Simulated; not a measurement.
## Quasiparticle gap of WSi2N4/WSi2N4 (MoSi2N4 type bilayer)

Aim: the quasiparticle gap of WSi2N4/WSi2N4 (MoSi2N4 type bilayer), starting from PBEsol.

Method: PBEsol, then G0W0 on it, plane waves, PAW.

## (1) The starting structure

The cell holds 14 atoms: 2 W, 8 N and 4 Si. Cell: a = 2.910 Å, b = 2.910 Å, c = 61.400 Å, α = 90.0°, β = 90.0°, γ = 120.0°. It derives from N4Si2W1. Regions: layer 1 (WSi2N4), 7 atoms (1 W, 4 N and 2 Si); layer 2 (WSi2N4), 7 atoms (1 W, 4 N and 2 Si). Vacuum lies along c.

As a file:

```xyz
14
Lattice="2.9100 0.0000 0.0000 -1.4550 2.5201 0.0000 0.0000 0.0000 61.4000" Properties=species:S:1:pos:R:3
W     0.0000    0.0000   25.6500
N     0.0000    1.6801   26.9000
N     0.0000    1.6801   24.4000
Si    0.0000    1.6801   28.6500
Si    0.0000    1.6801   22.6500
N     1.4550    0.8400   29.1500
N     1.4550    0.8400   22.1500
W     1.4550    0.8400   35.7500
N     0.0000    1.6801   37.0000
N     0.0000    1.6801   34.5000
Si    0.0000    1.6801   38.7500
Si    0.0000    1.6801   32.7500
N     0.0000    0.0000   39.2500
N     0.0000    0.0000   32.2500
```

The start is a generated structure, not a measured one. At the settings of the band run the largest force is still 0.09 eV/Å. Spin-orbit coupling is left out unless a step names it. The Coulomb interaction is cut off across the vacuum.

The logs state that the PAW files were generated under PBE.

## (2) Relaxing the structure

The structure is relaxed first.

This step: DFT, PBEsol-D3(BJ), plane waves, PAW; PAW set soft_1.

Contents of input.yaml:

```yaml
crystal:
  lattice:
    - [2.91, 0.0, 0.0]
    - [-1.455, 2.520133925, 0.0]
    - [0.0, 0.0, 61.4]
  atoms:
    - { symbol: W, position: [0.0, 0.0, 0.417752443] }
    - { symbol: "N", position: [0.3333333333, 0.6666666667, 0.4381107492] }
    - { symbol: "N", position: [0.3333333333, 0.6666666667, 0.3973941368] }
    - { symbol: Si, position: [0.3333333333, 0.6666666667, 0.4666123779] }
    - { symbol: Si, position: [0.3333333333, 0.6666666667, 0.3688925081] }
    - { symbol: "N", position: [0.6666666667, 0.3333333333, 0.4747557003] }
    - { symbol: "N", position: [0.6666666667, 0.3333333333, 0.3607491857] }
    - { symbol: W, position: [0.6666666667, 0.3333333333, 0.582247557] }
    - { symbol: "N", position: [0.3333333333, 0.6666666667, 0.6026058632] }
    - { symbol: "N", position: [0.3333333333, 0.6666666667, 0.5618892508] }
    - { symbol: Si, position: [0.3333333333, 0.6666666667, 0.6311074919] }
    - { symbol: Si, position: [0.3333333333, 0.6666666667, 0.5333876221] }
    - { symbol: "N", position: [0.0, 0.0, 0.6392508143] }
    - { symbol: "N", position: [0.0, 0.0, 0.5252442997] }
  periodic: [true, true, false]
kpoints:
  mp_grid: { grid: [9, 9, 1] }
hamiltonian:
  xc: pbesol
  dispersion: d3bj
  pseudopotentials: { kind: paw, paw: { folder: soft_1 }, xc_functional: pbe }
scf:
  occupations: { method: fermi_dirac, width: 0.02 }
relax:
  f_tol: 0.01
  max_steps: 100
  cell: {}
```

The run is started by

```sh
$ dft run input.yaml --threads 3 --pin off --max-ram 92160MiB --backend cuda --events-out ev --progress --plain --runs-dir out --devices 1 --max-vram 13GiB
```

Numbers of over 12 decimals in the logs are rounded to 6 here.

Output:

```text
GPUs: using 1 of 1 available (devices: 1).
Engine: dft, x86_64-unknown-linux-gnu
Pseudopotentials: kind: paw
Pseudopotential: W, paw, valence charge 14, recommended cutoff 420 eV (normal), soft_1/W.paw
Pseudopotential: N, paw, valence charge 5, recommended cutoff 420 eV (normal), soft_1/N.paw
Pseudopotential: Si, paw, valence charge 4, recommended cutoff 420 eV (normal), soft_1/Si.paw
Functional definition: PBEsol
  exchange = pbesol_x
  correlation = pbesol_c
device memory: the entry about to start is reckoned to put 4.8 GiB on a device that reports 37.0 GiB free (of which the cap on the GPU budget leaves the run 13.0 GiB)
GPU FFT provider: cuFFT
GPU libraries: cuBLAS 13.8.2, cuFFT 12.4.0, cuSOLVER 12.3.4
Crystal: 14 atoms, lattice volume = 450.282 Å³
Basis set: ecut = 420 eV, 8761 PW (Γ), exchange–correlation on 40×40×864 points (8 copies of the dense FFT grid, shifted against one another)
Bands: 56, of which v1, the nominal top of the filled ones, is band 42 counted from 1 (41 counted from 0)
Symmetry: 12 space group operations
Space group: P-3m1 (ITA 164), of the structure as read, at distance tolerance 7.7e-5 Å
k-points: 12 of 81
Non-local potential: W, projectors of the file, l = 0: 3, l = 1: 2, l = 2: 2, l = 3: 1
Non-local potential: N, projectors of the file, l = 0: 2, l = 1: 2, l = 2: 1
Non-local potential: Si, projectors of the file, l = 0: 2, l = 1: 2, l = 2: 1
PAW form: soft (Blöchl's): semilocal exchange-correlation on the pseudo side does not see the compensation charge
PAW frozen core: W, regenerated for the run's functional, and the local potential with it (the file was generated under x = pbe(κ = 0.804, μ = 0.219515), c = pbe(β = 0.066725))
PAW frozen core: N, regenerated for the run's functional, and the local potential with it (the file was generated under x = pbe(κ = 0.804, μ = 0.219515), c = pbe(β = 0.066725))
PAW frozen core: Si, regenerated for the run's functional, and the local potential with it (the file was generated under x = pbe(κ = 0.804, μ = 0.219515), c = pbe(β = 0.066725))
PAW one-centre angular grid: W, 590 points (default); XC on 64 Gauss nodes
PAW one-centre angular grid: N, 110 points (default); XC on 64 Gauss nodes
PAW one-centre angular grid: Si, 110 points (default); XC on 64 Gauss nodes
Initial density: superposition of atomic densities (neutral atoms: chi_scale 0, normalization atom)
Initial wavefunctions: pseudopotential atomic-orbital guess
GPU buffer pool allocated for 172800 grid points (all kernels)
GPU transforms: local potential and band sums: pruned to the plane-wave sphere, on 20×20×432
Functional: x = pbesol(κ = 0.804, μ = 0.123457), c = pbesol(β = 0.046)
SCF iter   1: F=—  HF=-26061.003853 eV  |F-HF|=—  |Δ(HF+E_count)|=         —  Δρ=9.73e-2  dr2=4.72e1  ethr=3.10e-3  ⟨swp⟩=13.2  Hψ=5340  notcnv=0  defer=21
preconditioner: auto → Resta (q_TF=auto, 2.062 Å⁻¹)  ε∞=2.1  [insulator: Δε(μ)=2.293 eV  Ē_g=13.542 eV  σ=0.020 eV  W_gap=1.00  n_scr=40 (ndim 8)  ℏωp=14.4 eV  f_vac=0.661  D(μ)=0.00/eV (n_scr^D=0)  ε∞_Penn≈2.1  vacuum switching on, ρ_ref=1.3e-2 e/Å³]
SCF iter   2: F=—  HF=-26048.980567 eV  |F-HF|=—  |Δ(HF+E_count)|=    1.20e1  Δρ=4.30e-2  dr2=9.09e0  ethr=3.10e-3  ⟨swp⟩=5.6  Hψ=2446  notcnv=0  defer=86
SCF iter   3: F=—  HF=-26047.478727 eV  |F-HF|=—  |Δ(HF+E_count)|=    1.50e0  Δρ=1.77e-2  dr2=1.10e0  ethr=3.10e-3  ⟨swp⟩=4.7  Hψ=1676  notcnv=0  defer=94
SCF iter   4: F=—  HF=-26047.282248 eV  |F-HF|=—  |Δ(HF+E_count)|=   1.96e-1  Δρ=7.73e-3  dr2=1.59e-1  ethr=1.31e-3  ⟨swp⟩=3.2  Hψ=1085  notcnv=0  defer=90
SCF iter   5: F=—  HF=-26047.273245 eV  |F-HF|=—  |Δ(HF+E_count)|=   9.00e-3  Δρ=1.22e-3  dr2=1.44e-2  ethr=1.89e-4  ⟨swp⟩=3.1  Hψ=1269  notcnv=0  defer=90
SCF iter   6: F=—  HF=-26047.272262 eV  |F-HF|=—  |Δ(HF+E_count)|=   9.83e-4  Δρ=4.10e-4  dr2=1.28e-3  ethr=1.71e-5  ⟨swp⟩=4.5  Hψ=1453  notcnv=0  defer=90
SCF iter   7: F=—  HF=-26047.272485 eV  |F-HF|=—  |Δ(HF+E_count)|=   2.22e-4  Δρ=3.12e-4  dr2=1.89e-3  ethr=1.53e-6  ⟨swp⟩=3.7  Hψ=1578  notcnv=0  defer=90
SCF iter   8: F=—  HF=-26047.272348 eV  |F-HF|=—  |Δ(HF+E_count)|=   1.37e-4  Δρ=1.30e-4  dr2=1.41e-4  ethr=1.53e-6  ⟨swp⟩=3.0  Hψ=951  notcnv=0  defer=90
SCF iter   9: F=—  HF=-26047.272176 eV  |F-HF|=—  |Δ(HF+E_count)|=   1.72e-4  Δρ=4.85e-5  dr2=1.37e-5  ethr=1.68e-7  ⟨swp⟩=3.3  Hψ=1406  notcnv=0  defer=90
SCF iter  10: F=—  HF=-26047.272462 eV  |F-HF|=—  |Δ(HF+E_count)|=   2.86e-4  Δρ=7.79e-6  dr2=4.10e-7  ethr=1.63e-8  ⟨swp⟩=3.6  Hψ=1395  notcnv=0  defer=90
SCF iter  11: F=-26047.272463 eV  HF=-26047.272463 eV  |F-HF|=4.21e-9  |Δ(HF+E_count)|=   2.39e-7  Δρ=3.36e-6  dr2=5.24e-8  ethr=1.19e-10  ⟨swp⟩=8.1  Hψ=3554  notcnv=0
SCF 1 converged in 11 iterations: F = -26047.272463 eV  dr2 = 5.24e-8
  greatest PAW one-centre occupation: 0.999 electrons in one spin orbital (limit 2), on the W atom at site 7 (counted from 0), in its partial waves of l = 0
relax step   1: F+E_penalty+E_count = -26047.27246252 eV  Δ(F+E_penalty+E_count) = +0.000e0 eV  max|allowed force component| = 3.083e-1 eV/Å  Δτ_max = 0.0000 Å  P = -15.645 N/m  Ω = 450.282 Å³  fix = [c, alpha, beta]  reactions: c +0.000 N/m  (11 SCF iters, dr2 threshold 1.00e-7 eV, accepted)
[...]
relax step   4: F+E_penalty+E_count = -26047.37266647 eV  Δ(F+E_penalty+E_count) = -4.577e-4 eV  max|allowed force component| = 2.870e-2 eV/Å  Δτ_max = 0.0152 Å  P = +0.006 N/m  Ω = 441.873 Å³  energy of the carried Pulay correction = +4.989e-3 eV  fix = [c, alpha, beta]  reactions: c +0.000 N/m  (7 SCF iters, dr2 threshold 2.41e-7 eV, accepted)
relax step   5: F+E_penalty+E_count = -26047.37268807 eV  Δ(F+E_penalty+E_count) = -2.161e-5 eV  max|allowed force component| = 4.893e-3 eV/Å  Δτ_max = 0.0009 Å  P = -0.004 N/m  Ω = 441.914 Å³  energy of the carried Pulay correction = +4.965e-3 eV  fix = [c, alpha, beta]  reactions: c -0.000 N/m  (6 SCF iters, dr2 threshold 5.15e-8 eV, accepted)
relax step   6: F+E_penalty+E_count = -26047.36822621 eV  Δ(F+E_penalty+E_count) = +4.462e-3 eV  max|allowed force component| = 5.149e-3 eV/Å  Δτ_max = 0.0000 Å  P = -0.138 N/m  Ω = 441.914 Å³  fix = [c, alpha, beta]  reactions: c -0.000 N/m  stress off target by 1.38e-1 N/m on what of the cell is left free  SCF on the basis re-selected at this cell (its energy is not comparable with the rows above)  (8 SCF iters)
relax step   7: F+E_penalty+E_count = -26047.36827533 eV  Δ(F+E_penalty+E_count) = -4.912e-5 eV  max|allowed force component| = 3.745e-4 eV/Å  Δτ_max = 0.0003 Å  P = +0.003 N/m  Ω = 441.840 Å³  energy of the carried Pulay correction = +4.372e-5 eV  fix = [c, alpha, beta]  reactions: c +0.000 N/m  (5 SCF iters, dr2 threshold 6.51e-9 eV, accepted)
relax step   8: F+E_penalty+E_count = -26047.36821923 eV  Δ(F+E_penalty+E_count) = +5.610e-5 eV  max|allowed force component| = 3.662e-4 eV/Å  Δτ_max = 0.0000 Å  P = +0.003 N/m  Ω = 441.840 Å³  fix = [c, alpha, beta]  reactions: c +0.000 N/m  stress off target by 2.91e-3 N/m on what of the cell is left free  SCF on the basis re-selected at this cell (its energy is not comparable with the rows above)  (7 SCF iters)
basis re-selected at this cell: Δ(F+E_penalty+E_count) = +5.610e-5 eV, ΔP = -0.001 N/m vs the last step (what re-selecting the basis moved, of the pressure what is left beyond the Pulay correction that the steps carried, after the strain that the cell walked since its last selection, with what the two solves' SCF thresholds leave and, on support functions, any second-order correction that the steps lacked; it is no m [...]
SCF converged after 7 iterations
Free energy (F): -26047.368219 eV
Harris-Foulkes:  -26047.368219 eV  (|F-HF|=7.02e-10)
Internal energy: -26047.368219 eV  (E = F + TS)
E sigma→0 (E₀):  -26047.368219 eV
Fermi energy:    -4.136975 eV
--- Per-component energies (eV) ---
  E_band       = -1730.920150
  E_kinetic    = 2076.887082
  E_local      = -811618.452200  (includes V_loc(G=0)·N_el)
  E_nonlocal   = 320.533475
  E_hartree    = 404629.169700
  E_xc         = -1237.822264
  E_vxc        = -1267.975639  (∫ρ·V_xc dr)
  E_paw        = -19881.962774  (= ΣΔE_a)
  E_vpaw       = -500.259485  (= ΣTr[D̂ρ^β])
  E_aug_tail   = 0.007189  (compensation charges beyond the density's cutoff)
  E_ewald      = 399666.734526
  E_disp       = -3.257702  (pairwise vdW)
  E_core_change = 0.794749  (= ΣΔE_core)
  E_smearing   = -0.000000  (= −TS)
  E_closure    = -0.000000  (closes the sum)
  Σ components = -26047.368219   (vs F -26047.368219, Δ=0.00e0)
--- Forces (eV/Å), atoms counted from 1 ---
  atom   1  W     -0.00000000     0.00000000     0.00036624
  atom   2  N      0.00000000    -0.00000000    -0.00022247
  atom   3  N      0.00000000    -0.00000000    -0.00005763
  atom   4  Si    -0.00000000    -0.00000000    -0.00020871
  atom   5  Si     0.00000000    -0.00000000     0.00008317
  atom   6  N      0.00000000     0.00000000    -0.00013903
  atom   7  N      0.00000000     0.00000000    -0.00000893
  atom   8  W      0.00000000    -0.00000000    -0.00036624
  atom   9  N     -0.00000000     0.00000000     0.00005763
  atom  10  N      0.00000000     0.00000000     0.00022247
  atom  11  Si     0.00000000     0.00000000    -0.00008317
  atom  12  Si    -0.00000000     0.00000000     0.00020871
  atom  13  N     -0.00000000    -0.00000000     0.00000893
  atom  14  N     -0.00000000    -0.00000000     0.00013903
  max |Σ_I F_I| component: 5.44e-17 eV/Å
--- 2D stress c σ (N/m, compression-positive) ---
        0.002908       0.000000       0.000000
       -0.000000       0.002908       0.000000
        0.000000       0.000000       0.000000
  P = ½ c Tr σ = 0.0029 N/m
--- Band table (eV; the first three rows and the last of 12) ---
  k-point 0: bands = [... 38 lower, -8.0535, -7.5516, -5.2148, -5.1179, -2.2189, -2.2189, -2.2179, -2.2179, ... 10 higher]
  k-point 1: bands = [... 38 lower, -7.7859, -7.4904, -5.4899, -5.4517, -2.4550, -2.3644, -2.2159, -2.2149, ... 10 higher]
  k-point 2: bands = [... 38 lower, -7.9223, -7.5749, -6.3025, -6.2860, -2.2790, -2.2069, -2.1171, -2.1158, ... 10 higher]
  k-point 11: bands = [... 38 lower, -7.7706, -7.7706, -5.5303, -5.5303, -3.0885, -3.0885, -0.5247, -0.3326, ... 10 higher]
  ° read free of the cell's end (the report's vacuum.weakly_bound_levels)
--- Relaxed structure (6 steps of the walk, 6 accepted, 2 SCFs on fresh bases) ---
  F+E_penalty+E_count = -26047.36821923 eV   max|allowed force component| = 3.662e-4 eV/Å   (the final SCF, on the basis selected at the relaxed cell)
  cell:  # Å, volume = 441.8405 Å³
    - [2.882593, 0.0, 0]
    - [-1.441296, 2.496398, 0]
    - [0, 0, 61.4]
  atoms:
    - { symbol: W, position: [-2.907726969294825e-17, 4.720335986041192e-18, 0.419673] }
    - { symbol: N, position: [0.333333, 0.666667, 0.439894] }
    - { symbol: N, position: [0.333333, 0.666667, 0.399432] }
    - { symbol: Si, position: [0.333333, 0.666667, 0.468125] }
    - { symbol: Si, position: [0.333333, 0.666667, 0.371174] }
    - { symbol: N, position: [0.666667, 0.333333, 0.476331] }
    - { symbol: N, position: [0.666667, 0.333333, 0.362901] }
    - { symbol: W, position: [0.666667, 0.333333, 0.580327] }
    - { symbol: N, position: [0.333333, 0.666667, 0.600568] }
    - { symbol: N, position: [0.333333, 0.666667, 0.560106] }
    - { symbol: Si, position: [0.333333, 0.666667, 0.628826] }
    - { symbol: Si, position: [0.333333, 0.666667, 0.531875] }
    - { symbol: N, position: [-2.90772696929483e-17, 4.720335986041146e-18, 0.637099] }
    - { symbol: N, position: [-2.907726969294826e-17, 4.720335986041157e-18, 0.523669] }
```

The job ended after 19 s (1 × NVIDIA H100 80GB HBM3 (shared by 6 runs) with 3 threads of AMD EPYC 7R13 (Zen 3), shared host; peak memory 1 GiB).

Relaxation path:

| step | energy less that of the first step (eV) | largest force component (eV/Å) | volume (Å³) |
| --- | --- | --- | --- |
| 1 | 0.0000 | 0.3083 | 450.28 |
| 2 | -0.0895 | 0.2832 | 443.61 |
| 3 | -0.0997 | 0.0622 | 441.66 |
| 4 | -0.1002 | 0.0287 | 441.87 |
| 5 | -0.1002 | 0.0049 | 441.91 |
| 6* | -0.0958 | 0.0051 | 441.91 |
| 7 | -0.0958 | 0.0004 | 441.84 |
| 8* | -0.0958 | 0.0004 | 441.84 |

Relaxation steps marked * repeat the geometry before them on a plane-wave basis chosen anew for their cell, so energy and pressure can jump there.

The run keeps the 12 symmetry operations that it works with, so distortions that break them were not tested.

| cell as run | before | after | change |
| --- | --- | --- | --- |
| a (Å) | 2.910 | 2.883 | -0.9 % |
| b (Å) | 2.910 | 2.883 | -0.9 % |

The atoms that moved most (Å, along periodic axes as changes of fractional coordinates times the final cell, across vacuum about the mean position):

| atom | dx | dy | dz | length |
| --- | --- | --- | --- | --- |
| Si5 | 0.000 | 0.000 | 0.140 | 0.140 |
| Si11 | 0.000 | 0.000 | -0.140 | 0.140 |
| N13 | 0.000 | 0.000 | -0.132 | 0.132 |
| N7 | 0.000 | 0.000 | 0.132 | 0.132 |
| N9 | 0.000 | 0.000 | -0.125 | 0.125 |
| N3 | 0.000 | 0.000 | 0.125 | 0.125 |
| W1 | 0.000 | 0.000 | 0.118 | 0.118 |
| W8 | 0.000 | 0.000 | -0.118 | 0.118 |

The relaxed structure:

```xyz
14
Lattice="2.8826 0.0000 0.0000 -1.4413 2.4964 0.0000 0.0000 0.0000 61.4000" Properties=species:S:1:pos:R:3
W     0.0000    0.0000   25.7679
N     0.0000    1.6643   27.0095
N     0.0000    1.6643   24.5251
Si    0.0000    1.6643   28.7429
Si    0.0000    1.6643   22.7901
N     1.4413    0.8321   29.2467
N     1.4413    0.8321   22.2821
W     1.4413    0.8321   35.6321
N     0.0000    1.6643   36.8749
N     0.0000    1.6643   34.3905
Si    0.0000    1.6643   38.6099
Si    0.0000    1.6643   32.6571
N     0.0000    0.0000   39.1179
N     0.0000    0.0000   32.1533
```

The program's warnings for this run: band table not solved further.

[end of part 1 of 3]

[Paths, hosts, dates, memory and timing lines, banners, echoed tables and standing remarks are left out of the program output.]

[Logs are printed without paths, hosts, clocks, repeated set-up lines and the standing remarks that a program may print on its own settings, such as how far it seeks lower states.]

[Runs of the session that timed out or met a known fault of the program may be left out.]

[Cells called generated may have been cut or substituted from an entry of the Crystallography Open Database or the Materials Project.]

[Hosts, paths, dates, database ids (printed as entryN), source tags and the programs' standing remarks are cut or masked in the printed files.]
